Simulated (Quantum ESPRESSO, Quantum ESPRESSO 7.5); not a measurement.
# Thickness dependence of 1T-SnSe2

Wanted: polarisability and band edges of 1T-SnSe2, layer by layer.

Main program and level: Quantum ESPRESSO 7.5; plane-wave DFT, PBE, GBRV ultrasoft pseudopotentials (geometry by pw.x at PBE-D3(BJ), GBRV ultrasoft).

**1. Starting point**

The cell holds 3 atoms: 2 Se and 1 Sn. Its edges and angles: a = 3.870 Å, b = 3.870 Å, c = 19.110 Å, α = 90.0°, β = 90.0°, γ = 120.0°. It derives from SnSe2. Vacuum lies along c.

**2. Variable-cell relaxation, 1 layer**

Cell and atoms are relaxed with a D3(BJ) correction; only the in-plane cell moves (cell_dofree = 2Dxy), and the cutoff is raised for the stress.

File n1.relax.in:

```
&control
  prefix = 'n1.relax'
  outdir = './out'
  pseudo_dir = './pseudo'
  nstep = 50
  forc_conv_thr = 0.0004
  calculation = 'vc-relax'
  etot_conv_thr = 1e-06
/
&system
  ibrav = 0
  nat = 3
  ntyp = 2
  ecutwfc = 50
  ecutrho = 250
  vdw_corr = 'grimme-d3'
  dftd3_version = 4
  occupations = 'smearing'
  smearing = 'fd'
  degauss = 0.004
/
&electrons
  conv_thr = 1e-09
  mixing_beta = 0.4
  electron_maxstep = 120
  mixing_mode = 'plain'
/
&ions
/
&cell
  cell_dofree = '2Dxy'
  press_conv_thr = 0.3
/
ATOMIC_SPECIES
  Se  78.9710  se_pbe_v1.uspp.F.UPF
  Sn  118.7100  sn_pbe_v1.4.uspp.F.UPF
CELL_PARAMETERS angstrom
  3.87000000000000 0.00000000000000 0.00000000000000
  -1.93500000000000 3.35151831264578 0.00000000000000
  0.00000000000000 0.00000000000000 19.11048904285239
ATOMIC_POSITIONS crystal
  Se  0.666666666667 0.333333333333 0.444781919549
  Sn  0.000000000000 0.000000000000 0.500000000000
  Se  0.333333333333 0.666666666667 0.555218080451
K_POINTS automatic
  6 6 1 0 0 0
```

On the command line:

```console
$ OMP_NUM_THREADS=1 mpirun -n 4 pw.x -nk 2 -in n1.relax.in > n1.relax.out
```

The program printed:

```text
Program PWSCF v.7.5 starts
[citation notice left out]

     Parallel version (MPI & OpenMP), running on       4 processor cores
     Number of MPI processes:                 4
     Threads/MPI process:                     1

     MPI processes distributed on     1 nodes
[...]
Current dimensions of program PWSCF are:
     Max number of different atomic species (ntypx) = 10
     Max number of k-points (npk) =  40000
     Max angular momentum in pseudopotentials (lmaxx) =  4
     Message from routine setup:
     using ibrav=0 with symmetry is DISCOURAGED, use correct ibrav instead

     K-points division:     npool     =       2
     R & G space division:  proc/nbgrp/npool/nimage =       2
     Subspace diagonalization in iterative solution of the eigenvalue problem:
     a serial algorithm will be used

     Parallelization info
     --------------------
     sticks:   dense  smooth     PW     G-vecs:    dense   smooth      PW
     Min         462     372    105                55862    40022    6289
     Max         463     373    106                55871    40037    6296
     Sum         925     745    211               111733    80059   12585

     Using Slab Decomposition

     bravais-lattice index     =            0
     lattice parameter (alat)  =       7.3132  a.u.
     unit-cell volume          =    1672.7112 (a.u.)^3
     number of atoms/cell      =            3
     number of atomic types    =            2
     number of electrons       =        26.00
     number of Kohn-Sham states=           17
     kinetic-energy cutoff     =      50.0000  Ry
     charge density cutoff     =     250.0000  Ry
     scf convergence threshold =      1.0E-09
     mixing beta               =       0.4000
     number of iterations used =            8  plain     mixing
     energy convergence thresh.=      1.0E-06
     force convergence thresh. =      4.0E-04
     press convergence thresh. =      3.0E-01
     Exchange-correlation=  SLA  PW   PBX  PBC
                           (   1   4   3   4   0   0   0)
     nstep                     =           50

     celldm(1)=   7.313240  celldm(2)=   0.000000  celldm(3)=   0.000000
     celldm(4)=   0.000000  celldm(5)=   0.000000  celldm(6)=   0.000000

     crystal axes: (cart. coord. in units of alat)
               a(1) = (   1.000000   0.000000   0.000000 )
               a(2) = (  -0.500000   0.866025   0.000000 )
               a(3) = (   0.000000   0.000000   4.938111 )

     reciprocal axes: (cart. coord. in units 2 pi/alat)
               b(1) = (  1.000000  0.577350 -0.000000 )
               b(2) = (  0.000000  1.154701  0.000000 )
               b(3) = (  0.000000 -0.000000  0.202507 )

     PseudoPot. # 1 for Se read from file:
     ./pseudo/se_pbe_v1.uspp.F.UPF
     Pseudo is Ultrasoft + core correction, Zval =  6.0
     Generated by new atomic code, or converted to UPF format
     Using radial grid of  877 points,  6 beta functions with:
                l(1) =   0
                l(2) =   0
                l(3) =   1
                l(4) =   1
                l(5) =   2
                l(6) =   2
     Q(r) pseudized with  8 coefficients,  rinner =    1.300   1.300   1.300
                                                       1.300   1.300

     PseudoPot. # 2 for Sn read from file:
     ./pseudo/sn_pbe_v1.4.uspp.F.UPF
     Pseudo is Ultrasoft + core correction, Zval = 14.0
     Generated by new atomic code, or converted to UPF format
     Using radial grid of  891 points,  6 beta functions with:
                l(1) =   0
                l(2) =   0
                l(3) =   1
                l(4) =   1
                l(5) =   2
                l(6) =   2
     Q(r) pseudized with  8 coefficients,  rinner =    1.350   1.350   1.350
                                                       1.350   1.350

     atomic species   valence    mass     pseudopotential
     Se                6.00    78.97100     Se( 1.00)
     Sn               14.00   118.71000     Sn( 1.00)

     12 Sym. Ops., with inversion, found

   Cartesian axes

     site n.     atom                  positions (alat units)
         1        Se     tau(   1) = (   0.5000000   0.2886751   2.1963824  )
         2        Sn     tau(   2) = (   0.0000000   0.0000000   2.4690554  )
         3        Se     tau(   3) = (  -0.0000000   0.5773503   2.7417284  )

     --------------------------------------------
     DFT-D3 Dispersion Correction (3-body terms):
     --------------------------------------------
       Reference C6 values for interpolation:

         atom   Coordination number   C6
         Se         0.000           427.35
         Se         0.990           427.57
         Se         1.981           421.05
         Sn         0.000          1255.14
         Sn         0.951          1084.09
         Sn         1.950          1010.83
         Sn         2.926           818.29
         Sn         3.912           672.20

       Values used:

         atom   Coordination number  R0_AB[au]  C6      C8
         Se         4.092            3.332    421.05  29958.36
         Sn         6.625            3.957    672.20  84369.06
         Se         4.092            3.332    421.05  29958.36

         Molecular C6 ( Ry / a.u.^6 ) =      4481.92

     number of k points=     7  Fermi-Dirac smearing, width (Ry)=  0.0040
                       cart. coord. in units 2pi/alat
        k(    1) = (   0.0000000   0.0000000   0.0000000), wk =   0.0555556
        k(    2) = (   0.0000000   0.1924501   0.0000000), wk =   0.3333333
        k(    3) = (   0.0000000   0.3849002   0.0000000), wk =   0.3333333
        k(    4) = (   0.0000000  -0.5773503   0.0000000), wk =   0.1666667
        k(    5) = (   0.1666667   0.2886751   0.0000000), wk =   0.3333333
        k(    6) = (   0.1666667   0.4811252   0.0000000), wk =   0.6666667
        k(    7) = (   0.3333333   0.5773503   0.0000000), wk =   0.1111111

     Dense  grid:   111733 G-vectors     FFT dimensions: (  40,  40, 192)

     Smooth grid:    80059 G-vectors     FFT dimensions: (  36,  36, 180)

     Estimated max dynamical RAM per process >     136.92 MB

     Estimated total dynamical RAM >     520.41 MB

     Initial potential from superposition of free atoms

     starting charge      24.9998, renormalised to      26.0000

     negative rho (up, down):  2.417E-04 0.000E+00
     Starting wfcs are   17 randomized atomic wfcs

     total cpu time spent up to now is        0.9 secs

     per-process dynamical memory:    58.0 Mb

     Self-consistent Calculation

     iteration #  1     ecut=    50.00 Ry     beta= 0.40
[...]
new unit-cell volume =   1813.73550 a.u.^3 (   268.76787 Ang^3 )
     density =      1.70925 g/cm^3

CELL_PARAMETERS (angstrom)
   4.029836815   0.000000000   0.000000000
  -2.014918408   3.489941055   0.000000000
   0.000000000   0.000000000  19.110489043

ATOMIC_POSITIONS (crystal)
Se               0.6666666667        0.3333333333        0.4241468422
Sn               0.0000000000        0.0000000000        0.5000000000
Se               0.3333333333        0.6666666667        0.5758531578

[...]
NEW-OLD atomic charge density approx. for the potential
     New effective cutoffs (rho, wfc):  248.82   49.87

     negative rho (up, down):  6.440E-04 0.000E+00

     total cpu time spent up to now is       36.7 secs

     per-process dynamical memory:    63.3 Mb

[...]
!    total energy              =    -246.56002758 Ry
[...]
Total force =     0.035159     Total SCF correction =     0.000060
[...]
number of bfgs steps    =   3
[...]
new trust radius        =       0.0945735029 bohr
[...]
!    total energy              =    -246.56320090 Ry
[...]
Total force =     0.013444     Total SCF correction =     0.000052
[...]
number of bfgs steps    =   4
[...]
new trust radius        =       0.0679075299 bohr
[...]
!    total energy              =    -246.56540379 Ry
[...]
Total force =     0.000379     Total SCF correction =     0.000003
[...]
number of bfgs steps    =   5
[...]
new trust radius        =       0.0746982829 bohr
[...]
!    total energy              =    -246.56862969 Ry
[...]
Total force =     0.011660     Total SCF correction =     0.000004
[...]
number of bfgs steps    =   6
[...]
new trust radius        =       0.1120474243 bohr
[...]
!    total energy              =    -246.57237089 Ry
[...]
Total force =     0.019417     Total SCF correction =     0.000006
[...]
number of bfgs steps    =   7
[...]
new trust radius        =       0.1680711364 bohr
[...]
!    total energy              =    -246.57629250 Ry
[...]
Total force =     0.020210     Total SCF correction =     0.000041
[...]
number of bfgs steps    =   8
[...]
new trust radius        =       0.1003439409 bohr
[...]
!    total energy              =    -246.57775395 Ry
[...]
Total force =     0.008282     Total SCF correction =     0.000004
[...]
number of bfgs steps    =   9
[...]
new trust radius        =       0.0274002808 bohr
[...]
!    total energy              =    -246.57793343 Ry
[...]
Total force =     0.001128     Total SCF correction =     0.000001
[...]
number of bfgs steps    =  10
[...]
new trust radius        =       0.0067869922 bohr
[...]
!    total energy              =    -246.57794007 Ry
[...]
Total force =     0.000009     Total SCF correction =     0.000001
[...]
number of bfgs steps    =  11
[...]
new trust radius        =       0.0000066226 bohr
[...]
!    total energy              =    -246.57794007 Ry
[...]
Total force =     0.000008     Total SCF correction =     0.000007
[...]
Self-consistent Calculation

     iteration #  1     ecut=    50.00 Ry     beta= 0.40
     Davidson diagonalization with overlap
     c_bands:  1 eigenvalues not converged
     c_bands:  1 eigenvalues not converged
     c_bands:  1 eigenvalues not converged
     ethr =  1.00E-06,  avg # of iterations = 18.7

     negative rho (up, down):  1.957E-04 0.000E+00

     total cpu time spent up to now is      138.7 secs

     total energy              =    -246.48757402 Ry
     estimated scf accuracy    <       0.51915151 Ry

[...]
iteration # 12     ecut=    50.00 Ry     beta= 0.40
[...]
negative rho (up, down):  3.215E-04 0.000E+00

[...]
End of self-consistent calculation

          k = 0.0000 0.0000 0.0000 (  9591 PWs)   bands (ev):

   -23.1042 -23.1042 -23.0649 -23.0547 -23.0547 -15.4705 -14.1539  -7.6200
    -3.1455  -2.3410  -2.3410  -1.9553  -1.9553  -0.2743   1.2590   2.7513
     2.7513

          k =-0.0000 0.1956 0.0000 (  9632 PWs)   bands (ev):

   -23.1142 -23.0940 -23.0631 -23.0570 -23.0546 -15.2058 -13.9716  -7.6955
    -4.0743  -3.1960  -3.0075  -2.9205  -1.9026   0.3680   1.9769   3.0640
     3.2879

          k =-0.0000 0.3912 0.0000 (  9686 PWs)   bands (ev):

   -23.1387 -23.0806 -23.0752 -23.0472 -23.0405 -14.5119 -13.6137  -8.3272
    -5.7415  -4.2279  -3.7957  -2.7147  -2.1262  -0.6163   2.2696   3.4324
     3.8006

          k = 0.0000-0.5868 0.0000 (  9690 PWs)   bands (ev):

   -23.1519 -23.0805 -23.0783 -23.0390 -23.0316 -13.9371 -13.5456  -8.9277
    -6.3561  -4.2915  -4.1012  -2.7027  -2.2543  -1.1457   2.1788   3.3778
     3.6631

          k = 0.1694 0.2934 0.0000 (  9656 PWs)   bands (ev):

   -23.1259 -23.0892 -23.0685 -23.0564 -23.0423 -14.7206 -13.6942  -8.0551
    -5.0225  -4.7309  -3.4065  -2.8665  -2.4413   0.2915   2.7898   3.1232
     3.7066

          k = 0.1694 0.4890 0.0000 (  9685 PWs)   bands (ev):

   -23.1379 -23.0898 -23.0728 -23.0483 -23.0330 -14.0013 -13.4860  -8.7964
    -6.0033  -4.9610  -4.3648  -2.9899  -2.5077  -0.2606   2.9660   3.3650
     3.9176

[...]
the Fermi energy is    -1.5016 ev

!    total energy              =    -246.57703793 Ry
     estimated scf accuracy    <          1.1E-12 Ry
     smearing contrib. (-TS)   =      -0.00001548 Ry
     internal energy E=F+TS    =    -246.57702245 Ry

     The total energy is F=E-TS. E is the sum of the following terms:
     one-electron contribution =    -753.04840583 Ry
     hartree contribution      =     383.48877593 Ry
     xc contribution           =    -102.45201981 Ry
     ewald contribution        =     225.49026428 Ry
     DFT-D3 Dispersion         =      -0.05563702 Ry

     convergence has been achieved in  12 iterations

     negative rho (up, down):  3.215E-04 0.000E+00

     Forces acting on atoms (cartesian axes, Ry/au):

     atom    1 type  1   force =    -0.00000000   -0.00000000    0.00000189
     atom    2 type  2   force =     0.00000000    0.00000000    0.00000000
     atom    3 type  1   force =     0.00000000    0.00000000   -0.00000189

     Total force =     0.000003     Total SCF correction =     0.000000
     SCF correction compared to forces is large: reduce conv_thr to get better values

     Computing stress (Cartesian axis) and pressure

     negative rho (up, down):  3.215E-04 0.000E+00
          total   stress  (Ry/bohr**3)                   (kbar)     P=       -1.05
  -0.00000157   0.00000000   0.00000000           -0.23        0.00        0.00
   0.00000000  -0.00000157   0.00000000            0.00       -0.23        0.00
  -0.00000000  -0.00000000  -0.00001837           -0.00       -0.00       -2.70

[...]
=------------------------------------------------------------------------------=
   JOB DONE.
=------------------------------------------------------------------------------=
```

The job ended after 2.5 min (4 MPI ranks of Arm Neoverse V2, shared host; peak memory 0.68 GiB).

Step by step:

| step | energy less that of the first step (eV) | largest force (eV/Å) | volume (Å³) |
| --- | --- | --- | --- |
| 1 | 0.0000 | 5.2251 | 247.87 |
| 2 | -1.2818 | 3.6364 | 255.70 |
| 3 | -2.0968 | 2.2584 | 262.22 |
| 4 | -2.5783 | 0.6392 | 268.77 |
| 5 | -2.6215 | 0.2444 | 268.88 |
| 6 | -2.6514 | 0.0069 | 266.95 |
| 7 | -2.6953 | 0.2120 | 262.27 |
| 8 | -2.7462 | 0.3530 | 255.33 |
| 9 | -2.7996 | 0.3674 | 245.10 |
| 10 | -2.8195 | 0.1506 | 239.09 |
| 11 | -2.8219 | 0.0205 | 239.52 |
| 12 | -2.8220 | 0.0002 | 239.92 |
| 13 | -2.8220 | 0.0001 | 239.92 |
| 14 | -2.8097 | 0.0000 | 239.92 |

| cell as run | before | after | change |
| --- | --- | --- | --- |
| a (Å) | 3.870 | 3.807 | -1.6 % |
| b (Å) | 3.870 | 3.807 | -1.6 % |

The atoms that moved most (Å, along periodic axes as changes of fractional coordinates times the final cell, across vacuum about the mean position):

| atom | dx | dy | dz | length |
| --- | --- | --- | --- | --- |
| Se1 | 0.000 | 0.000 | -0.550 | 0.550 |
| Se3 | 0.000 | 0.000 | 0.550 | 0.550 |

Final coordinates:

```cif
data_structure
_symmetry_space_group_name_H-M 'P 1'
_symmetry_Int_Tables_number 1
_cell_length_a 3.8075
_cell_length_b 3.8075
_cell_length_c 19.1105
_cell_angle_alpha 90.000
_cell_angle_beta 90.000
_cell_angle_gamma 120.000
_cell_volume 239.92
loop_
_atom_site_label
_atom_site_type_symbol
_atom_site_fract_x
_atom_site_fract_y
_atom_site_fract_z
_atom_site_occupancy
Se1 Se 0.66667 0.33333 0.41600 1
Sn2 Sn 0.00000 0.00000 0.50000 1
Se3 Se 0.33333 0.66667 0.58400 1
```

 The last row is no step: it is a fresh SCF in the final cell with a new plane-wave basis, +12 meV from the row before, a sign that the cell is biased by the basis (Pulay stress).

This step gave:

- free energy: -3354.8515 eV
- energy at zero smearing: -3354.8514 eV
- Fermi energy: -1.502 eV

(Continued in part 2 of 7.)

[Logs are printed without paths, hosts, clocks, repeated set-up lines and the standing remarks that a program may print on its own settings, such as how far it seeks lower states.]

[Hosts, paths, dates, database ids (printed as entryN), source tags and the programs' standing remarks are cut or masked in the printed files.]

[Maps of the electrostatic potential energy from the unnamed code leave out the sawtooth potential of an applied field or a dipole correction, so their vacuum need not be flat; planar profiles and work functions include it.]
